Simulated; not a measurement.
# Cl on Fe(110): change of the work function, part 3 of 5

Aim: the work function of Fe(110) at several coverages of Cl (longbridge site), and the dipole that each adsorbate carries.

Plane-wave DFT, PBEsol, built-in PAW (the session's first sound run).

So far, work function, upper face (eV): step 2 (the clean slab) 4.81; step 3 (17 atoms, coverage 0.25 ML, cell 2x2) 4.58.

## 4. Adsorbate added, k-mesh 7×7×1, coverage 0.5 ML

System of this step: Cl/Fe(110). The cell holds 18 atoms: 16 Fe and 2 Cl. Its edges and angles: a = 4.971 Å, b = 4.971 Å, c = 25.856 Å, α = 90.0°, β = 90.0°, γ = 70.5°. Vacuum lies along c.

Another coverage, to see how the dipoles act on each other as their distance changes.

input.yaml reads:

```yaml
crystal:
  lattice:
    - [4.058792924, -2.87, 0.0]
    - [4.058792924, 2.87, 0.0]
    - [0.0, 0.0, 25.8560464217]
  atoms:
    - { symbol: Fe, position: [0.0, 0.0, 0.3480810582], spin: 2.65 }
    - { symbol: Fe, position: [0.25, 0.25, 0.4265693324], spin: 2.31 }
    - { symbol: Fe, position: [0.0, 0.0, 0.5014732803], spin: 2.22 }
    - { symbol: Fe, position: [0.25, 0.25, 0.5747842506], spin: 2.53 }
    - { symbol: Fe, position: [0.0, 0.5, 0.3480810582], spin: 2.65 }
    - { symbol: Fe, position: [0.25, 0.75, 0.4265693324], spin: 2.31 }
    - { symbol: Fe, position: [0.0, 0.5, 0.5014732803], spin: 2.22 }
    - { symbol: Fe, position: [0.25, 0.75, 0.5747842506], spin: 2.53 }
    - { symbol: Fe, position: [0.5, 0.0, 0.3480810582], spin: 2.65 }
    - { symbol: Fe, position: [0.75, 0.25, 0.4265693324], spin: 2.31 }
    - { symbol: Fe, position: [0.5, 0.0, 0.5014732803], spin: 2.22 }
    - { symbol: Fe, position: [0.75, 0.25, 0.5747842506], spin: 2.53 }
    - { symbol: Fe, position: [0.5, 0.5, 0.3480810582], spin: 2.65 }
    - { symbol: Fe, position: [0.75, 0.75, 0.4265693324], spin: 2.31 }
    - { symbol: Fe, position: [0.5, 0.5, 0.5014732803], spin: 2.22 }
    - { symbol: Fe, position: [0.75, 0.75, 0.5747842506], spin: 2.53 }
    - { symbol: Cl, position: [0.0, 0.0, 0.6519189418] }
    - { symbol: Cl, position: [0.5, 0.5, 0.6519189418] }
magnetization:
  spin_polarized: true
kpoints:
  mp_grid: { grid: [7, 7, 1] }
hamiltonian:
  xc: pbesol
scf:
  occupations: { method: fermi_dirac, width: 0.1 }
  convergence: { dr2_threshold: 1.0e-08 }
efield:
  axis: 3
  dipole_correction: true
  ramp_position: 0.97
  ramp_width: 0.06
relax:
  f_tol: 0.02
  max_steps: 60
  constraints: [{ sites: [0, 1, 4, 5, 8, 9, 12, 13] }]
output:
  bader: true
  dos: { projected: true, e_range: [-8, 4] }
  write_potential: true
  write_density: true
  volumetric_format: npy
```

Run with:

```
dft run input.yaml --threads 4 --pin off --max-ram 12288MiB --backend cpu --events-out ev --progress --plain --runs-dir out
```

Numbers of over 12 decimals in the logs are rounded to 6 here.

Output:

```text
[...]
Crystal: 18 atoms, lattice volume = 602.381 Å³
Basis set: ecut = 420 eV, 11799 PW (Γ), exchange–correlation on 72×72×360 points (8 copies of the dense FFT grid, shifted against one another)
Bands: 186, of which v1, the nominal top of the filled ones, is band 135 counted from 1 (134 counted from 0)
Symmetry: 8 space group operations
k-points: 16 of 49
[...]
Starting moments: Σ|m| = 38.84 μB on 16 of 18 sites
[...]
SCF iter   1: F=—  HF=-73297.822509 eV  |F-HF|=—  |Δ(HF+E_count)|=         —  Δρ=4.42e-2 (↑2.04e-2 ↓4.42e-2)  dr2=5.15e1  dr2_m=1.79e0  M=37.613 μB ∫|m|=37.937 μB  β_m=1.00  ethr=3.10e-3  p=-0.000 e·Å  D=-1.03e-6 V/Å  ΔV_dip=0.00 eV  dr2_dipole=1.88e0  V_vac-E_F(+/−)=7.48/7.48 eV  ⟨swp⟩=9.8  Hψ=31609  notcnv=0  defer=313
[...]
SCF iter  16: F=-73298.724764 eV  HF=-73298.724764 eV  |F-HF|=3.43e-9  |Δ(HF+E_count)|=   8.72e-9  Δρ=5.18e-7 (↑5.18e-7 ↓2.63e-7)  dr2=5.41e-9  dr2_m=3.11e-10  M=39.651 μB ∫|m|=40.988 μB  ethr=2.37e-12  p=-0.071 e·Å  D=-2.13e-2 V/Å  ΔV_dip=0.55 eV  dr2_dipole=1.04e-9  V_vac-E_F(+/−)=5.38/4.82 eV  ⟨swp⟩=15.0  Hψ=45987  notcnv=0
SCF 1 converged in 16 iterations: F = -73298.724764 eV  dr2 = 5.41e-9
[...]
relax step   1: F+E_penalty+E_count = -73298.72476416 eV  Δ(F+E_penalty+E_count) = +0.000e0 eV  max|allowed force component| = 1.545e0 eV/Å  Δτ_max = 0.0000 Å  (16 SCF iters, accepted)
[...]
SCF iter  14: F=-73299.076495 eV  HF=-73299.076495 eV  |F-HF|=4.15e-9  |Δ(HF+E_count)|=  5.09e-10  Δρ=5.10e-7 (↑5.10e-7 ↓4.54e-7)  dr2=5.94e-9  dr2_m=3.27e-10  M=39.465 μB ∫|m|=40.839 μB  ethr=2.95e-12  p=-0.015 e·Å  D=-4.37e-3 V/Å  ΔV_dip=0.11 eV  dr2_dipole=1.30e-9  V_vac-E_F(+/−)=4.93/4.82 eV  ⟨swp⟩=12.8  Hψ=42221  notcnv=0
SCF 2 converged in 14 iterations: F = -73299.076495 eV  dr2 = 5.94e-9
relax step   2: F+E_penalty+E_count = -73299.07649465 eV  Δ(F+E_penalty+E_count) = -3.517e-1 eV  max|allowed force component| = 7.410e-1 eV/Å  Δτ_max = 0.1443 Å  (14 SCF iters, accepted)
SCF iter   1: F=—  HF=-73299.187988 eV  |F-HF|=—  |Δ(HF+E_count)|=         —  Δρ=3.34e-3 (↑3.34e-3 ↓2.67e-3)  dr2=3.52e-1  dr2_m=3.33e-2  M=39.268 μB ∫|m|=40.681 μB  β_m=1.00  ethr=1.11e-3  p=-0.015 e·Å  D=-4.37e-3 V/Å  ΔV_dip=0.11 eV  dr2_dipole=1.51e-1  V_vac-E_F(+/−)=4.89/4.78 eV  ⟨swp⟩=4.4  Hψ=12610  notcnv=0  defer=600
[...]
SCF iter  14: F=-73299.162300 eV  HF=-73299.162300 eV  |F-HF|=5.88e-9  |Δ(HF+E_count)|=   4.90e-9  Δρ=3.84e-7 (↑1.74e-7 ↓3.84e-7)  dr2=5.28e-9  dr2_m=1.45e-10  M=39.315 μB ∫|m|=40.720 μB  ethr=1.00e-12  p=0.027 e·Å  D=7.97e-3 V/Å  ΔV_dip=-0.21 eV  dr2_dipole=1.43e-9  V_vac-E_F(+/−)=4.61/4.82 eV  ⟨swp⟩=11.7  Hψ=37280  notcnv=0
SCF 3 converged in 14 iterations: F = -73299.162300 eV  dr2 = 5.28e-9
relax step   3: F+E_penalty+E_count = -73299.16230005 eV  Δ(F+E_penalty+E_count) = -8.581e-2 eV  max|allowed force component| = 9.626e-2 eV/Å  Δτ_max = 0.1077 Å  (14 SCF iters, accepted)
[...]
relax step   4: F+E_penalty+E_count = -73299.16391971 eV  Δ(F+E_penalty+E_count) = -1.620e-3 eV  max|allowed force component| = 2.777e-2 eV/Å  Δτ_max = 0.0120 Å  (12 SCF iters, accepted)
SCF iter   1: F=—  HF=-73299.163654 eV  |F-HF|=—  |Δ(HF+E_count)|=         —  Δρ=2.92e-4 (↑1.99e-4 ↓2.92e-4)  dr2=2.10e-4  dr2_m=2.74e-4  M=39.357 μB ∫|m|=40.765 μB  β_m=1.00  ethr=2.90e-6  p=0.023 e·Å  D=7.05e-3 V/Å  ΔV_dip=-0.18 eV  dr2_dipole=2.84e-5  V_vac-E_F(+/−)=4.64/4.82 eV  ⟨swp⟩=2.2  Hψ=10385  notcnv=0  defer=386
[...]
SCF iter   9: F=-73299.164118 eV  HF=-73299.164118 eV  |F-HF|=1.83e-9  |Δ(HF+E_count)|=   3.52e-9  Δρ=8.12e-7 (↑2.73e-7 ↓8.12e-7)  dr2=6.82e-9  dr2_m=7.55e-10  M=39.357 μB ∫|m|=40.765 μB  ethr=2.04e-12  p=0.023 e·Å  D=7.03e-3 V/Å  ΔV_dip=-0.18 eV  dr2_dipole=6.18e-11  V_vac-E_F(+/−)=4.64/4.82 eV  ⟨swp⟩=9.1  Hψ=38404  notcnv=0
SCF 5 converged in 9 iterations: F = -73299.164118 eV  dr2 = 6.82e-9
relax step   5: F+E_penalty+E_count = -73299.16411769 eV  Δ(F+E_penalty+E_count) = -1.980e-4 eV  max|allowed force component| = 3.771e-3 eV/Å  Δτ_max = 0.0052 Å  (9 SCF iters, accepted)
[...]
SCF converged after 9 iterations
Magnetization: 39.3569 μB (154.6784 up, 115.3216 down)
Absolute magnetization: 40.7664 μB (∫|ρ↑−ρ↓|, with the PAW one-centre terms)
[...]
Per-site moments (μB) at R_I (Å): [(2.653108, 1.025266), (2.351570, 0.998541), (2.110365, 0.980727), (2.747021, 1.001763), (2.635692, 1.025266), (2.315592, 0.989587), (2.331635, 0.998541), (2.327878, 0.939576), (2.635692, 1.025266), (2.315592, 0.989587), (2.331635, 0.998541), (2.327878, 0.939576), (2.653108, 1.025266), (2.351570, 0.998541), (2.110365, 0.980727), (2.747021, 1.001763), (0.113786, 0.939576), (0.113786, 0.939576)]
Free energy (F): -73299.164118 eV
[...]
Internal energy: -73298.608044 eV  (E = F + TS)
E sigma→0 (E₀):  -73298.886081 eV
Entropy (-TS):   -0.556074 eV (-30.893 meV/atom)
Fermi energy:    3.094986 eV
Dipole field:    D = 0.007027 V/Å  (p = 0.023392 e·Å, saw-weighted, corrected)
Work function:   Φ+ = 4.6381 eV   Φ− = 4.8198 eV
[...]
--- Forces (eV/Å), atoms counted from 1 ---
  atom   1  Fe    -0.00000000    -0.00000000     0.57910113
  atom   2  Fe    -0.00000000     0.00000000    -0.58701427
  atom   3  Fe     0.00000000    -0.00000000     0.00377114
  atom   4  Fe    -0.00000000     0.00000000    -0.00196180
  atom   5  Fe    -0.00000000     0.00000000     0.60424767
  atom   6  Fe     0.00000000     0.00000000    -0.59784291
  atom   7  Fe     0.00000000     0.00000000     0.00070426
  atom   8  Fe     0.00000000     0.00000000    -0.00182252
  atom   9  Fe    -0.00000000     0.00000000     0.60424767
  atom  10  Fe    -0.00000000     0.00000000    -0.59784291
  atom  11  Fe     0.00000000     0.00000000     0.00070426
  atom  12  Fe     0.00000000    -0.00000000    -0.00182252
  atom  13  Fe    -0.00000000    -0.00000000     0.57910113
  atom  14  Fe     0.00000000     0.00000000    -0.58701427
  atom  15  Fe     0.00000000    -0.00000000     0.00377114
  atom  16  Fe    -0.00000000     0.00000000    -0.00196180
  atom  17  Cl     0.00000000     0.00000000     0.00081458
  atom  18  Cl     0.00000000     0.00000000     0.00081458
  max |Σ_I F_I| component: 5.46e-6 eV/Å
--- Band table (eV; the first three rows and the last of 32) ---
  k-point 0 ↑: bands = [... 131 lower, 1.9902, 2.0027, 2.0043, 2.0173, 2.0256, 2.0708, 2.0959, 2.1172, ... 47 higher]
  k-point 1 ↑: bands = [... 131 lower, 1.9503, 1.9913, 2.0256, 2.0458, 2.0614, 2.0824, 2.0838, 2.1321, ... 47 higher]
  k-point 2 ↑: bands = [... 131 lower, 1.9188, 1.9854, 1.9908, 2.0095, 2.0592, 2.0647, 2.0788, 2.0826, ... 47 higher]
  k-point 15 ↓: bands = [... 131 lower, 4.1287, 4.2480, 4.2514, 4.2813, 4.3082, 4.3107, 4.4162, 4.6213, ... 47 higher]
--- Relaxed structure (5 steps of the walk, 5 accepted, 0 SCFs on fresh bases) ---
  F+E_penalty+E_count = -73299.16411769 eV   max|allowed force component| = 3.771e-3 eV/Å
  atoms:
    - { symbol: Fe, position: [0.0, 0.0, 0.348081] }
    - { symbol: Fe, position: [0.25, 0.25, 0.426569] }
    - { symbol: Fe, position: [0, 0, 0.500923] }
    - { symbol: Fe, position: [0.25, 0.25, 0.577741] }
    - { symbol: Fe, position: [0.0, 0.5, 0.348081] }
    - { symbol: Fe, position: [0.250000, 0.75, 0.426569] }
    - { symbol: Fe, position: [0.0, 0.5, 0.501968] }
    - { symbol: Fe, position: [0.250000, 0.75, 0.574237] }
    - { symbol: Fe, position: [0.5, 0.0, 0.348081] }
    - { symbol: Fe, position: [0.75, 0.250000, 0.426569] }
    - { symbol: Fe, position: [0.5, 0.0, 0.501968] }
    - { symbol: Fe, position: [0.75, 0.250000, 0.574237] }
    - { symbol: Fe, position: [0.5, 0.5, 0.348081] }
    - { symbol: Fe, position: [0.75, 0.75, 0.426569] }
    - { symbol: Fe, position: [0.5, 0.5, 0.500923] }
    - { symbol: Fe, position: [0.75, 0.75, 0.577741] }
    - { symbol: Cl, position: [0, 0, 0.642650] }
    - { symbol: Cl, position: [0.5, 0.5, 0.642650] }
--- Bader charges: 18 sites ---
  site symbol  charge [e]  shift [e]    m [muB]
     0     Fe     -0.0155     0.0001     2.7042
     1     Fe      0.0208     0.0001     2.3205
     2     Fe     -0.0191     0.0001     2.0841
     3     Fe      0.2676     0.0007     2.7654
     4     Fe     -0.0179     0.0001     2.6883
     5     Fe      0.0098     0.0000     2.2852
     6     Fe      0.0422     0.0001     2.3071
     7     Fe      0.2383     0.0014     2.3432
     8     Fe     -0.0179     0.0001     2.6883
     9     Fe      0.0098     0.0000     2.2852
    10     Fe      0.0422     0.0001     2.3071
    11     Fe      0.2383     0.0014     2.3432
    12     Fe     -0.0155     0.0001     2.7042
    13     Fe      0.0208     0.0001     2.3205
    14     Fe     -0.0190     0.0001     2.0841
    15     Fe      0.2677     0.0007     2.7654
    16     Cl     -0.5263     0.0020     0.1804
    17     Cl     -0.5263     0.0020     0.1804
  estimated error of the sums over rays = 6.5e-4 e
```

Elapsed: 19 min, on 4 threads of Arm Neoverse V1, shared host; peak memory 4.5 GiB.

The steps of the relaxation:

```tsv
step	energy less that of the first step (eV)	largest force component (eV/Å)
1	0.0000	1.5449
2	-0.3517	0.7410
3	-0.4375	0.0963
4	-0.4392	0.0278
5	-0.4394	0.0038
```

Forces are held to the 8 operations that the run works with; a distortion that breaks them can't arise in this run.

The atoms that moved most (Å):

```tsv
atom	dx	dy	dz	length
Cl18	0.000	0.000	-0.240	0.240
Cl17	0.000	0.000	-0.240	0.240
Fe4	0.000	0.000	0.076	0.076
Fe16	0.000	0.000	0.076	0.076
Fe15	0.000	0.000	-0.014	0.014
Fe3	0.000	0.000	-0.014	0.014
Fe8	0.000	0.000	-0.014	0.014
Fe12	0.000	0.000	-0.014	0.014
```

Final coordinates:

```xyz
18
Lattice="4.0588 -2.8700 0.0000 4.0588 2.8700 0.0000 0.0000 0.0000 25.8560" Properties=species:S:1:pos:R:3
Fe    0.0000    0.0000    9.0000
Fe    2.0294    0.0000   11.0294
Fe    0.0000    0.0000   12.9519
Fe    2.0294    0.0000   14.9381
Fe    2.0294    1.4350    9.0000
Fe    4.0588    1.4350   11.0294
Fe    2.0294    1.4350   12.9789
Fe    4.0588    1.4350   14.8475
Fe    2.0294   -1.4350    9.0000
Fe    4.0588   -1.4350   11.0294
Fe    2.0294   -1.4350   12.9789
Fe    4.0588   -1.4350   14.8475
Fe    4.0588    0.0000    9.0000
Fe    6.0882    0.0000   11.0294
Fe    4.0588    0.0000   12.9519
Fe    6.0882    0.0000   14.9381
Cl    0.0000    0.0000   16.6164
Cl    4.0588    0.0000   16.6164
```

This step gave:

| Item | Value |
| --- | --- |
| energy at zero smearing | -73298.8861 eV |
| total moment | 39.36 μB |
| work function, upper face | 4.638 eV |
| work function, lower face | 4.820 eV |
| dipole along the normal | 0.02339 e·Å |
| step between the vacuum levels | -0.1817 eV |

The density of states has structure finer than the step of the table below, so its rows give means over 0.25 eV, whole bins alone (the curve runs from -8 to 1.98 eV). Peaks (eV: height): total -1.410: 42.7, -1.320: 54.0, -1.050: 57.2, -0.900: 46.0, 1.800: 43.6, 1.860: 43.6, 1.920: 39.6; up -3.190: 25.5, -3.100: 26.4, -2.710: 26.0, -2.410: 30.9, -1.680: 26.1, -1.230: 37.4, -1.110: 40.7; down 1.260: 26.5, 1.440: 25.5, 1.590: 36.1, 1.740: 33.3, 1.800: 41.4, 1.860: 41.6, 1.920: 37.9.

The density of states by energy, zero at the Fermi level; means over each step; values in states/eV a cell:

```tsv
energy (eV)	total	up	down
-7.75	1.05	0.550	0.496
-7.50	1.32	0.781	0.534
-7.25	3.00	2.29	0.708
-7.00	4.13	2.27	1.86
-6.75	4.67	2.49	2.18
-6.50	4.58	2.34	2.24
-6.25	6.00	3.51	2.49
-6.00	6.75	4.75	2.00
-5.75	7.95	4.48	3.47
-5.50	6.99	2.89	4.09
-5.25	6.61	2.91	3.70
-5.00	7.44	4.84	2.59
-4.75	10.4	7.69	2.69
-4.50	12.1	9.64	2.43
-4.25	13.9	11.2	2.62
-4.00	16.8	14.0	2.79
-3.75	16.8	12.8	4.02
-3.50	17.0	12.5	4.53
-3.25	27.7	22.0	5.69
-3.00	25.5	20.1	5.34
-2.75	30.8	20.9	9.84
-2.50	27.4	18.3	9.07
-2.25	21.1	12.8	8.22
-2.00	17.0	9.33	7.64
-1.75	26.0	16.6	9.37
-1.50	36.3	21.7	14.6
-1.25	50.6	31.2	19.4
-1.00	47.1	31.1	16.0
-0.75	34.2	18.5	15.8
-0.50	28.2	12.5	15.6
-0.25	24.9	13.1	11.8
0.00	15.3	7.78	7.55
0.25	10.1	3.65	6.45
0.50	12.4	3.57	8.84
0.75	14.3	2.19	12.2
1.00	19.4	2.26	17.1
1.25	23.7	2.88	20.8
1.50	27.7	3.22	24.5
1.75	33.4	2.93	30.5
```

Projected DOS per atom over height of the atomic layer and energy from the Fermi level. Layers: Fe4 Fe4 Fe4 Fe4 Cl2 from below.

Ten even steps from '0' (0.01 states/eV) to '9' (3.35 states/eV), each cell a mean:
```
55650
44350
32230
21110
32320
54440
89961
77680
42340
53340
54441
45431
22221
22221
12212
00103
00005
00015
00003
00003
00001
00000
```
Columns: height of the atomic layer (Å) from 9 to 16.6 (not evenly spaced); rows upwards: energy from the Fermi level (eV) from -7.96 to 1.95.

Projected DOS per atom, spin up over height of the atomic layer and energy from the Fermi level. Layers: Fe4 Fe4 Fe4 Fe4 Cl2 from below.

Ten even steps from '_' (0.01 states/eV) to '@' (2.31 states/eV), each cell a mean:
```
__________
__________
__________
____..____
..::--..__
::==--::__
**@@@@++..
%%++++%%..
++....==__
**::::--__
**======__
++**++==__
::::::--..
::----::..
..::::..__
____..__..
________::
______..++
________::
________::
________..
__________
```
Columns: height of the atomic layer (Å) from 9 to 16.6 (not evenly spaced); rows upwards: energy from the Fermi level (eV) from -7.96 to 1.95.

Projected DOS per atom, spin down over height of the atomic layer and energy from the Fermi level. Layers: Fe4 Fe4 Fe4 Fe4 Cl2 from below.

Values in states/eV, 22 rows by 5 columns, each cell a mean:
```
1.84 1.88 1.90 1.65 0.17
1.30 1.25 1.18 1.57 0.12
0.93 0.66 0.70 1.15 0.14
0.63 0.32 0.29 0.53 0.09
0.88 0.32 0.29 0.49 0.07
1.25 0.63 0.57 0.77 0.06
1.15 1.05 0.86 0.91 0.05
0.77 1.15 1.14 0.87 0.07
0.32 0.51 0.65 0.48 0.05
0.38 0.53 0.63 0.49 0.13
0.33 0.56 0.65 0.44 0.30
0.18 0.34 0.34 0.21 0.24
0.17 0.27 0.29 0.17 0.20
0.13 0.15 0.16 0.10 0.23
0.07 0.11 0.12 0.08 0.49
0.08 0.08 0.11 0.11 0.78
0.07 0.09 0.10 0.14 1.14
0.02 0.06 0.04 0.11 0.72
0.03 0.07 0.05 0.12 0.60
0.02 0.06 0.06 0.10 0.55
0.01 0.03 0.05 0.03 0.10
0.01 0.03 0.04 0.02 0.02
```
Columns: height of the atomic layer (Å) from 9 to 16.6 (not evenly spaced); rows upwards: energy from the Fermi level (eV) from -7.96 to 1.95.

Site moment by atom:

```tsv
atom	site moment (μB)
Fe1	2.65
Fe2	2.35
Fe3	2.11
Fe4	2.75
Fe5	2.64
Fe6	2.32
Fe7	2.33
Fe8	2.33
Fe9	2.64
Fe10	2.32
Fe11	2.33
Fe12	2.33
Fe13	2.65
Fe14	2.35
Fe15	2.11
Fe16	2.75
Cl17	0.11
Cl18	0.11
```

The relaxation took 5 steps and lowered the energy by 0.44 eV; the largest force on the free atoms ends at 0.0038 eV/Å.

The covered face has 4.64 eV, -0.17 eV against the clean one; the bare back face has moved by -0.04 eV, a measure of how thin the slab is.

## 5. The covered slab, k-mesh 13×13×1, coverage 1 ML

System of this step: Cl/Fe(110). The cell holds 5 atoms: 4 Fe and 1 Cl. Its edges and angles: a = 2.485 Å, b = 2.485 Å, c = 25.856 Å, α = 90.0°, β = 90.0°, γ = 70.5°. Vacuum lies along c.

Another coverage, to see how the dipoles act on each other as their distance changes.

input.yaml, the sections that differ from step 4:

```yaml
crystal:
  lattice:
    - [2.029396462, -1.435, 0.0]
    - [2.029396462, 1.435, 0.0]
    - [0.0, 0.0, 25.8560464217]
  atoms:
    - { symbol: Fe, position: [0.0, 0.0, 0.3480810582], spin: 2.65 }
    - { symbol: Fe, position: [0.5, 0.5, 0.4265693324], spin: 2.31 }
    - { symbol: Fe, position: [0.0, 0.0, 0.5014732803], spin: 2.22 }
    - { symbol: Fe, position: [0.5, 0.5, 0.5747842506], spin: 2.53 }
    - { symbol: Cl, position: [0.0, 0.0, 0.6519189418] }
kpoints:
  mp_grid: { grid: [13, 13, 1] }
relax:
  f_tol: 0.02
  max_steps: 60
  constraints: [{ sites: [0, 1] }]
output:
  bader: true
  write_potential: true
  write_density: true
  volumetric_format: npy
# magnetization, hamiltonian, scf, efield: as in step 4
```

Output:

```text
[...]
Crystal: 5 atoms, lattice volume = 150.595 Å³
Basis set: ecut = 420 eV, 2933 PW (Γ), exchange–correlation on 36×36×360 points (8 copies of the dense FFT grid, shifted against one another)
Bands: 49, of which v1, the nominal top of the filled ones, is band 36 counted from 1 (35 counted from 0)
[...]
--- Bader charges: 5 sites ---
  site symbol  charge [e]  shift [e]    m [muB]
     0     Fe     -0.0170     0.0001     2.7145
     1     Fe      0.0155     0.0001     2.3385
     2     Fe      0.0137     0.0000     2.2933
     3     Fe      0.2997     0.0014     2.6621
     4     Cl     -0.3119     0.0013     0.1333
  estimated error of the sums over rays = 3.2e-4 e
[key lines of the parts left out:]
SCF converged after 12 iterations
Magnetization: 10.1417 μB (40.5709 up, 30.4291 down)
Free energy (F): -18854.052543 eV
Fermi energy:    3.958817 eV
Dipole field:    D = 0.021204 V/Å  (p = 0.017647 e·Å, saw-weighted, corrected)
Work function:   Φ+ = 4.2708 eV   Φ− = 4.8191 eV
```

It took 1.8 min on 4 threads; peak memory 0.83 GiB.

Relaxation path:

```tsv
step	energy less that of the first step (eV)	largest force component (eV/Å)
1	0.0000	0.3430
2	-0.0044	0.2264
3	-0.0077	0.0125
```

The run keeps the 4 symmetry operations that it works with, so distortions that break them were not tested.

The atoms that moved most (Å):

```tsv
atom	dx	dy	dz	length
Fe4	0.000	0.000	0.055	0.055
Cl5	0.000	0.000	0.025	0.025
Fe3	0.000	0.000	0.008	0.008
```

The relaxed structure:

```cif
data_structure
_symmetry_space_group_name_H-M 'P 1'
_symmetry_Int_Tables_number 1
_cell_length_a 2.4855
_cell_length_b 2.4855
_cell_length_c 25.8560
_cell_angle_alpha 90.000
_cell_angle_beta 90.000
_cell_angle_gamma 70.529
_cell_volume 150.60
loop_
_atom_site_label
_atom_site_type_symbol
_atom_site_fract_x
_atom_site_fract_y
_atom_site_fract_z
_atom_site_occupancy
Fe1 Fe 0.00000 0.00000 0.34808 1
Fe2 Fe 0.50000 0.50000 0.42657 1
Fe3 Fe 0.00000 0.00000 0.50180 1
Fe4 Fe 0.50000 0.50000 0.57692 1
Cl5 Cl 0.00000 0.00000 0.65287 1
```

Running mean over 2.029 Å of the planar mean; the ramp of the sawtooth is left out. The electron's electrostatic potential energy less the Fermi level by z:

z (Å), electron's electrostatic potential energy less the Fermi level (eV) and a bar from the least value:
```
        4        4.8 ##############################
        5        4.8 ##############################
        6        4.8 ##############################
        7        4.0 ############################
        8       -3.1 ##############
        9       -9.4 ##
       10       -9.4 ##
       11       -9.5 ##
       12      -10.3 
       13       -9.6 ##
       14      -10.5 
       15      -10.3 
       16      -10.3 
       17       -8.2 ####
       18       -1.0 ###################
       19        4.0 ############################
       20        4.3 #############################
       21        4.3 #############################
       22        4.3 #############################
```

The relaxation took 3 steps and lowered the energy by 0.0077 eV; the largest force on the free atoms ends at 0.013 eV/Å.

The covered face has 4.27 eV, -0.54 eV against the clean one; the bare back face has moved by -0.04 eV, a measure of how thin the slab is.

## 6. Work function against coverage

This step: plane-wave DFT, PBEsol, built-in PAW; work function against coverage.

The runs are now put side by side.

Numbers from this step:

| Item | Value |
| --- | --- |
| work function of the clean face | 4.813 eV |
| largest change of the work function | -0.5418 eV |

Work function of the covered face against coverage:

```tsv
coverage (adsorbates/nm²)	work function of the covered face (eV)
0.00	4.81
4.29	4.58
8.58	4.64
17.17	4.27
```

The dipole per adsorbate comes from the change of the cell's dipole. Coverage, by row:

```tsv
coverage (1/nm²)	coverage (ML)	work function (eV)	change (eV)	dipole per adsorbate, positive end outwards (debye)	mean height of the added atoms over the highest substrate atom (Å)
4.292	0.25	4.577	-0.2355	0.137	1.669
8.585	0.5	4.638	-0.1745	0.043	1.678
17.17	1	4.271	-0.5418	0.078	1.964
```

[end of part 3 of 5]

[Logs are printed without paths, hosts, clocks, repeated set-up lines and the standing remarks that a program may print on its own settings, such as how far it seeks lower states.]

[Hosts, paths, dates, database ids (printed as entryN), source tags and the programs' standing remarks are cut or masked in the printed files.]

[Maps of the electrostatic potential energy from the program leave out the sawtooth potential of an applied field or a dipole correction, so their vacuum need not be flat; planar profiles and work functions include it.]
